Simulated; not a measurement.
# LaBi (model cell, started as NiAs type): phonon inputs changed

Aim: a phonon run on LaBi (model cell, started as NiAs type) at the usual settings, then tests of other inputs against it.

Calculated with an electronic-structure code; DFT PBEsol, scalar-relativistic, plane waves, PAW.

Report form: the programs' logs are mostly left out.

The structure was built from a prototype and need not be the compound's stable phase.

## 1. Starting point

It takes space group P6_3/mmc (No. 194, hexagonal). The conventional cell has a = 4.575 Å, b = 4.575 Å, c = 8.058 Å, α = 90.00°, β = 90.00°, γ = 120.00°. Nearest to La lie 6 Bi at 3.32 Å. Nearest to Bi lie 6 La at 3.32 Å. Farther neighbours are not listed.

## 2. The dispersion

The cell comes from relaxations at this level that are not shown. The mesh has a single point along some directions, so zone-edge points there are not solved. Linear response on a 2×2×1 q mesh gives force constants as far as a supercell of that size would.

The input, input.yaml:

```yaml
crystal:
  lattice:
    - [4.574673627, 2.8909e-06, 0.0]
    - [-2.2873393171, 3.9617821295, 0.0]
    - [0.0, 0.0, 8.0581060837]
  atoms:
    - { symbol: La, position: [0.0, 0.0, 0.0] }
    - { symbol: La, position: [0.0, 0.0, 0.5] }
    - { symbol: Bi, position: [0.3333333333, 0.6666666667, 0.25] }
    - { symbol: Bi, position: [0.6666666667, 0.3333333333, 0.75] }
kpoints:
  mp_grid: { grid: [10, 10, 6] }
hamiltonian:
  xc: pbesol
scf:
  occupations: { method: methfessel_paxton, width: 0.15 }
output:
  eigenvalues: true
phonons:
  method: dfpt
  qmesh: [2, 2, 1]
  temperatures: { t_max: 1000, t_step: 50 }
  qpath:
    path:
      - [[0.0, 0.0, 0.0], [0.5, 0.0, 0.0], [0.33333333, 0.33333333, 0.0], [0.0, 0.0, 0.0], [0.0, 0.0, 0.5], [0.5, 0.0, 0.5], [0.33333333, 0.33333333, 0.5], [0.0, 0.0, 0.5]]
      - [[0.5, 0.0, 0.5], [0.5, 0.0, 0.0]]
      - [[0.33333333, 0.33333333, 0.5], [0.33333333, 0.33333333, 0.0]]
    npoints: 10
```

Command:

```console
$ dft run input.yaml --threads 4 --pin off --max-ram 7168MiB --backend cpu --events-out ev --progress --plain --runs-dir out
```

It took 9.3 min on 4 threads of Arm Neoverse V2, shared host; peak memory 3.7 GiB.

This step gave:

```yaml
volume_per_atom: 36.51 Å³
gap_on_the_k_mesh: 0 eV
sum_rule_residual_before_enforcement: 2.91e-5 eV/Å²
point_group: 6/mmm
highest_optical_mode_at_the_zone_centre_no_lo_to_term: 137.8 cm⁻¹
lowest_optical_zone_centre_mode: 64.96 cm⁻¹
lowest_mode_on_the_q_mesh_acoustic_modes_at_gamma_apart: 34.9 cm⁻¹
highest_frequency_at_a_solved_wavevector_no_lo_to_term_at_gamma: 137.8 cm⁻¹
```

Frequencies (cm⁻¹) solved at each irreducible wavevector; negative means imaginary. Frequencies by wavevector, by row:

| q in reciprocal lattice units | star | mode 1 | mode 2 | mode 3 | mode 4 | mode 10 | mode 11 | mode 12 |
| --- | --- | --- | --- | --- | --- | --- | --- | --- |
| 0 0 0 | 1 | 0 | 0 | 0 | 65 | 91.2 | 111.3 | 137.8 |
| 0 -0.5 0 | 3 | 34.9 | 48.3 | 51.4 | 70.5 | 114.5 | 122.1 | 127 |

Symmetry leaves 2 wavevectors to solve. The lowest mode among them, the acoustic zeros apart, lies at q = (0, -0.5, 0) and is real, 34.9 cm⁻¹.

## 3. Test: response accuracy high

The change under test: response accuracy high. The key sets when the response loops end.

input.yaml, as its differences from that of step 2:

```diff
@@ -28 +28,2 @@
     npoints: 10
+  response_accuracy: high
```

Run time: 9.5 min. Hardware: 4 threads; peak memory 3.7 GiB; 30 min of CPU time.

This step gave:

* sum-rule residual before enforcement: 3.41e-5 eV/Å²

Frequencies (cm⁻¹) solved at each irreducible wavevector; negative means imaginary. Frequencies by wavevector, by row:

| q in reciprocal lattice units | star | mode 1 | mode 2 | mode 3 | mode 4 | mode 10 | mode 11 | mode 12 |
| --- | --- | --- | --- | --- | --- | --- | --- | --- |
| 0 0 0 | 1 | 0 | 0 | 0 | 65 | 91.2 | 111.3 | 137.8 |
| 0 -0.5 0 | 3 | 34.9 | 48.3 | 51.4 | 70.5 | 114.5 | 122.1 | 127 |

Patterns of degenerate modes are one choice out of their space. Modes at Γ, with each element's share of the kinetic energy:

| mode | frequency (cm⁻¹) | symmetry | La % | Bi % |
| --- | --- | --- | --- | --- |
| 1 | 0.0 | acoustic | 40 | 60 |
| 2 | 0.0 | acoustic | 40 | 60 |
| 3 | 0.0 | acoustic | 40 | 60 |
| 4 | 65.0 | E2g | 0 | 100 |
| 5 | 65.0 | E2g | 0 | 100 |
| 6 | 65.3 | E2u | 100 | 0 |
| 7 | 65.3 | E2u | 100 | 0 |
| 8 | 74.2 | E1u | 60 | 40 |
| 9 | 74.2 | E1u | 60 | 40 |
| 10 | 91.2 | B1g | 0 | 100 |
| 11 | 111.3 | A2u | 60 | 40 |
| 12 | 137.8 | B2u | 100 | 0 |

Displacements in mode 4 (65.0 cm⁻¹), the largest set to 1:
```
La1  0.00  0.00  0.00
La2  0.00  0.00  0.00
Bi3 -0.74  1.00  0.00
Bi4  0.74 -1.00  0.00
```

Displacements in mode 11 (111.3 cm⁻¹), the largest set to 1:
```
La1  0.00  0.00  1.00
La2  0.00  0.00  1.00
Bi3  0.00  0.00 -0.66
Bi4  0.00  0.00 -0.66
```

With response accuracy high the modes on the same q mesh, paired by rank, move by less than 0.1 cm⁻¹.

## 4. Test: SCF threshold 1e-07 eV

The change under test: SCF threshold 1e-07 eV. Left out, the threshold of a response run is 1e-10 eV or tighter, since second derivatives need a tighter ground state than energies do; the typed value is looser.

input.yaml, as its differences from that of step 3:

```diff
@@ -16,2 +16,3 @@
   occupations: { method: methfessel_paxton, width: 0.15 }
+  convergence: { dr2_threshold: 1.0e-07 }
 output:
@@ -28,2 +29 @@
     npoints: 10
-  response_accuracy: high
```

Wall time 8.6 min (4 threads); peak memory 3.7 GiB.

Numbers from this step:

```yaml
sum_rule_residual_before_enforcement: 0.001504 eV/Å²
```

Frequencies (cm⁻¹) solved at each irreducible wavevector; negative means imaginary. Frequencies by wavevector, by row:

| q in reciprocal lattice units | star | mode 1 | mode 2 | mode 3 | mode 4 | mode 10 | mode 11 | mode 12 |
| --- | --- | --- | --- | --- | --- | --- | --- | --- |
| 0 0 0 | 1 | 0 | 0 | 0 | 65 | 91.2 | 111.3 | 137.8 |
| 0 -0.5 0 | 3 | 34.9 | 48.3 | 51.4 | 70.5 | 114.5 | 122.1 | 127 |

Patterns of degenerate modes are one choice out of their space. The modes at Γ (shares of kinetic energy by element, %):

(Unchanged from step 3.)

With SCF threshold 1e-07 eV the modes on the same q mesh, paired by rank, move by less than 0.1 cm⁻¹.

## 5. Test: a smaller cell

The change under test: a smaller cell. A smaller cell should stiffen most modes. Against the base run the input also has a cap on SCF iterations.

input.yaml, as its differences from that of step 4:

```diff
@@ -2,5 +2,5 @@
   lattice:
-    - [4.574673627, 2.8909e-06, 0.0]
-    - [-2.2873393171, 3.9617821295, 0.0]
-    - [0.0, 0.0, 8.0581060837]
+    - [4.3459399456, 2.7464e-06, 0.0]
+    - [-2.1729723512, 3.763693023, 0.0]
+    - [0.0, 0.0, 7.6552007795]
   atoms:
@@ -16,3 +16,3 @@
   occupations: { method: methfessel_paxton, width: 0.15 }
-  convergence: { dr2_threshold: 1.0e-07 }
+  max_iter: 60
 output:
```

It took 5.8 min on 4 threads; peak memory 3.3 GiB; 21 min of CPU time.

The run finished. A setting was moved off its sound value on purpose, so it serves as a test and not as the result.

The fault put into the input: a cell 5 % too short on each side.

## 6. Outcome

```yaml
highest_optical_mode_at_the_zone_centre_no_lo_to_term_base: 138 cm⁻¹
lowest_optical_zone_centre_mode_base: 65.0 cm⁻¹
highest_optical_mode_at_the_zone_centre_no_lo_to_term_response_accuracy_high: 138 cm⁻¹
lowest_optical_zone_centre_mode_response_accuracy_high: 65.0 cm⁻¹
highest_optical_mode_at_the_zone_centre_no_lo_to_term_scf_threshold_1e_07_ev: 138 cm⁻¹
lowest_optical_zone_centre_mode_scf_threshold_1e_07_ev: 65.0 cm⁻¹
```

Of the tests that ran, the largest move (40.0 cm⁻¹) comes with a smaller cell. With response accuracy high the modes on the same q mesh, paired by rank, move by less than 0.1 cm⁻¹. With SCF threshold 1e-07 eV the modes on the same q mesh, paired by rank, move by less than 0.1 cm⁻¹. With a smaller cell the modes on the same q mesh, paired by rank, move by up to 40.0 cm⁻¹, and the result is not to be trusted. The q mesh is too sparse to interpolate, so only the solved wavevectors are given. With no gap, or one that is small against the smearing, the frequencies hang on the k mesh and the smearing, most of all near Kohn anomalies. Spin-orbit coupling is left out, which can matter for the heavy elements here. A phonon run warned that its eigensolver left some bands unconverged in a pass. The starting cell was built on a prototype and not taken from a measurement, so the phase need not exist. These are harmonic frequencies at zero temperature: anharmonic shifts, linewidths and thermal expansion are left out.

[Logs are printed without paths, hosts, clocks, repeated set-up lines and the standing remarks that a program may print on its own settings, such as how far it seeks lower states.]

[Hosts, paths, dates, database ids (printed as entryN), source tags and the programs' standing remarks are cut or masked in the printed files.]
